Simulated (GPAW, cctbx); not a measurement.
# How far are the atoms of Tl2PdI2Br4 from free atoms?

Question: by how much does bonding change the X-ray structure factors of Tl2PdI2Br4, and what does a routine refinement make of it?

The start was made by putting kin elements into a known structure type; the compound need not exist, or be stable, in this form. All numbers below are calculated.

## 1. Relax the structure

The density hangs on the geometry, so cell and atoms are relaxed first, with the symmetry held. The cutoff is set higher than for the density because stress converges slowly with plane waves.

Settings: GPAW 26.7.0, PBE, 570 eV, 3×3×3 k-points, Fermi–Dirac width 0.05 eV, BFGS to 0.03 eV/Å.

```text
cell
1.0
     4.136500000    4.136500000   -4.398500000
    -4.136500000    4.136500000    4.398500000
     4.136500000   -4.136500000    4.398500000
Tl I Pd Br
2 2 1 4
Direct
0.500000000 0.750000000 0.250000000
0.500000000 0.250000000 0.750000000
0.000000000 0.657400000 0.657400000
0.000000000 0.342600000 0.342600000
0.000000000 0.000000000 0.000000000
0.000000000 0.791200000 0.208800000
0.582400000 0.791200000 0.791200000
0.000000000 0.208800000 0.791200000
0.417600000 0.208800000 0.208800000
```

```console
$ OMP_NUM_THREADS=1 mpirun -n 4 gpaw python run.py > gpaw.log
```

```text
BFGS:    0      -22.546449        0.619281
BFGS:    1      -22.562779        0.489625
BFGS:    2      -22.600488        0.150447
BFGS:    3      -22.602289        0.124076
...
BFGS:   10      -22.614295        0.052221
BFGS:   11      -22.614593        0.037243
BFGS:   12      -22.614755        0.014762
cell  7.4038 7.4038 7.4038  105.76 111.36 111.36
volume 311.445 A^3, largest force 0.015 eV/A, largest stress 0.06 GPa
```

After 12 steps the volume has changed by +3.5 % and the energy by -0.068 eV; the largest stress left is 0.06 GPa. It took 3.7 min on 4 cores of Arm Neoverse V2 (shared host), peak memory 1.4 GiB.

Relaxed structure: I4/mmm (no. 139), a = 8.3489 Å, b = 8.3489 Å, c = 8.9362 Å, α = 90.00°, β = 90.00°, γ = 90.00°.

```csv
atom,mult.,x,y,z
Tl1,4,1/2,0,3/4
I1,4,0,0,0.6613
Pd1,2,0,0,0
Br1,8,0.7094,0.2906,1/2
```

## 2. Density and charge transfer

X-rays see the whole electron density, so the PAW density is rebuilt with its core regions. Subtracting spherical free atoms from the same code cancels the cores and leaves the deformation density Δρ, the part due to bonding.

Settings: PBE, 450 eV, 3×3×3 k-points, Fermi–Dirac width 0.05 eV; primitive cell of 9 atoms.

```console
$ OMP_NUM_THREADS=1 mpirun -n 4 gpaw python run.py > gpaw.log
```

```text
|iter:   1|       0s |  -28.427694 | +0.01 |       |
|iter:   2|       1s |  -24.952910 | -1.13 | -1.08 |
|iter:   3|       2s |  -22.891000 | -0.74 | -1.19 |
...
|iter:  11|      13s |  -22.523827c| -6.57 | -4.69c|
|iter:  12|      14s |  -22.523828c| -7.11 | -5.29c|
|iter:  13|      15s |  -22.523828c| -7.49c| -5.79c|
```

```text
grid (80, 80, 80)  electrons 454.000  moved by bonding 1.906 e
deformation density beyond 0.5 A of the nuclei: max 0.283, min -1.078 e/A^3
atom        x       y       z   Voronoi charge  moment
Tl1    0.5000  0.7500  0.2500      0.346       0.00
Tl2    0.5000  0.2500  0.7500      0.346       0.00
I 3    0.0000  0.6613  0.6613     -0.054       0.00
I 4    1.0000  0.3387  0.3387     -0.054       0.00
Pd5    0.0000  0.0000  0.0000      0.324       0.00
Br6    0.0000  0.7906  0.2094     -0.227       0.00
Br7    0.5812  0.7906  0.7906     -0.227       0.00
Br8    0.0000  0.2094  0.7906     -0.227       0.00
Br9    0.4188  0.2094  0.2094     -0.227       0.00
mean inner potential of superposed free atoms 12.787 V
total magnetic moment 0.000 muB
```

Deformation density in a plane through the shortest contact of the Pd atom at the origin, in 0.01 e/Å³ (clipped at ±99); x from -1.6 to 4.1 Å, y from 2.4 down to -2.4 Å:

```text
  1   2   4   0   .   .   3   3   1   0   0  -1  -1  -1  -1   0
  0   1   0  -5  -6  -7  -2   1   1   0   0   0   0   0   0   0
  0   1   1   3   4   3   2   1   0   0   1   1   1   0   0   0
  1   1   2   4   5   5   3   1   1   1   2   3   2   1   0   0
  2   2   0  -8 -37 -19  -3   2   2   0   1   5   4   1   0   0
  3   5 -10   3   .  12 -13   0   6  -3  -3   .   0  -3  -2  -1
  4   6 -30 -99   .   . -68  -5   8  -5   .   .  -1  -6  -3  -1
  3   5 -10   3   .  12 -13   0   6  -3  -3   .   0  -3  -2  -1
  2   2   0  -8 -37 -19  -3   2   2   0   1   5   4   1   0   0
  1   1   2   4   5   5   3   1   1   1   2   3   2   1   0   0
  0   1   1   3   4   3   2   1   0   0   1   1   1   0   0   0
  0   1   0  -5  -6  -7  -2   1   1   0   0   0   0   0   0   0
  1   2   4   0   .   .   3   3   1   0   0  -1  -1  -1  -1   0
```

Atoms in or within 0.15 Å of the plane: Pd (0.0, 0.0), Br (2.5, 0.0) Å. Dots mark points within about 0.45 Å of a nucleus; large values next to them are atomic features.

Br gains most (-0.23 e) and Tl loses most (+0.35 e), as electronegativity suggests. Such charges fall far short of formal ones, since overlapping free atoms already put density on their neighbours. Along the shortest contact from the Pd atom at the map's origin, Pd–Br at 2.47 Å, Δρ is +0.06 e/Å³ at the midpoint and highest, +0.08, 1.36 Å from Pd (points within 0.5 Å of a nucleus left out): a modest build-up. At the midpoints of other shortest contacts it is +0.03 (I–I, 2.88 Å) and +0.01 (I–Pd, 3.03 Å) e/Å³. Point values carry grid noise of about 0.01 e/Å³. The run needed 13 iterations, 24 s.

## 3. Structure factors

The Fourier components of Δρ, added to those of the free atoms, give the static X-ray structure factors; the Mott–Bethe relation turns them into the Fourier components V of the potential that fast electrons feel.

```text
static structure factors of the conventional cell: F in electrons, V (Mott-Bethe) in volts
   h  k  l      d  |F| table  |F| free   |F| DFT   change   |V| free  |V| DFT  change %
   1  0  1  6.1006    48.794    48.584    48.419   -0.165     0.533    0.578      8.5
   1  1  0  5.9036     6.183     6.140     5.941   -0.199     1.020    0.969     -5.0
   0  0  2  4.4681    48.287    48.436    48.089   -0.347     0.451    0.401    -11.3
   2  0  0  4.1745   356.456   356.206   354.336   -1.871     3.522    3.762      6.8
   1  1  2  3.5627   310.496   310.158   309.198   -0.960     2.832    2.921      3.2
   2  1  1  3.4451    69.556    69.831    70.647    0.816     1.046    0.975     -6.8
   2  0  2  3.0503   492.311   492.564   493.462    0.897     5.280    5.219     -1.2
   2  2  0  2.9518   718.764   718.723   718.259   -0.464     7.852    7.882      0.4
   1  0  3  2.8055   309.453   309.452   309.527    0.076     3.714    3.710     -0.1
   3  0  1  2.6571   171.959   172.269   172.931    0.663     2.176    2.141     -1.6
   3  1  0  2.6402    70.328    70.270    71.004    0.735     0.067    0.104     56.4
   2  2  2  2.4629   106.257   106.182   106.863    0.681     0.267    0.237    -11.4
   2  1  3  2.3285   189.787   189.787   189.427   -0.359     2.053    2.067      0.7
   3  1  2  2.2730   230.960   230.680   230.899    0.220     1.634    1.626     -0.5
```

The largest X-ray change is -1.87 e on 200, 0.5 % of |F|. For electrons V goes as (Z − F)/g², so a change of F counts against Z − F, which is small at low angle and wherever the atoms' terms cancel: |V| of 222 moves by -11.4 % (0.27 to 0.24 V) against +0.6 % in |F|. The last three rows still change by up to 0.68 e; the table stops while the angles are still low. The tabulated Hartree–Fock atoms differ from the free DFT atoms by up to 0.34 e, so the choice of reference atom matters too.

## 4. Refining ordinary atoms against data with bonding

Routine crystallography fits spherical atoms. To see the bias, intensities are simulated from tabulated atoms plus the DFT change ΔF, so that bonding alone can misfit (10468 reflections of the full sphere, merged to the counts below, to 0.5 Å, 1.5 % proportional noise plus counting noise, assumed isotropic U as listed, Δρ smeared by the mean U) and refined with cctbx over different ranges.

| range | data | R1 | GooF | U Tl1 (true 0.0024) | U I1 (true 0.0029) | U Pd1 (true 0.0031) | U Br1 (true 0.0034) | largest shift (Å) | Δρ max, min (e/Å³) |
| --- | --- | --- | --- | --- | --- | --- | --- | --- | --- |
| all data | 789 | 0.0038 | 0.97 | 0.0024 | 0.0029 | 0.0031 | 0.0034 | 0.0000 | 0.38, -1.05 |
| low resolution, d > 0.84 | 187 | 0.0033 | 1.02 | 0.0024 | 0.0029 | 0.0031 | 0.0034 | 0.0002 | 0.19, -0.31 |
| high order, d < 0.75 | 534 | 0.0041 | 0.96 | 0.0024 | 0.0029 | 0.0031 | 0.0034 | 0.0000 | 0.45, -0.73 |
| occupancies free, d > 0.7 | 306 | 0.0033 | 0.97 | 0.0024 | 0.0029 | 0.0030 | 0.0034 | 0.0001 | 0.22, -0.37 |

With all data GooF is 0.97, so at this noise the bonding hardly shows; the top residual peak, near noise level, lies 0.53 Å from Pd and 2.22 Å from Br. No U is off by more than 3 s.u. at low resolution. With Tl1 held at 1 and the scale free, the other occupancies refine to I1 1.000(0.001), Pd1 0.997(0.001) and Br1 0.999(0.001), on sites that are all full: they absorb part of the misfit, and only ratios to the fixed site mean anything.

## 5. Answer

Bonding moves 1.91 e in the primitive cell of Tl2PdI2Br4 and changes the structure factors of the conventional cell in the table above by at most 1.87 e (200, 0.5 %), and among reflections above 2 % of the strongest by up to 1.2 % (211). The shortest bond, Pd–Br, has Δρ = +0.06 e/Å³ at its midpoint. With all data GooF is 0.97, so at this noise the bonding hardly shows. Limits: static density, frozen cores, no spin–orbit coupling.

[Outputs are excerpts: Python notices, other lines and further rows are left out; steps that failed or that the build refused (PBEsol, TPSS) are not shown.]

[Logs are printed without paths, hosts, clocks, repeated set-up lines and the standing remarks that a program may print on its own settings, such as how far it seeks lower states.]
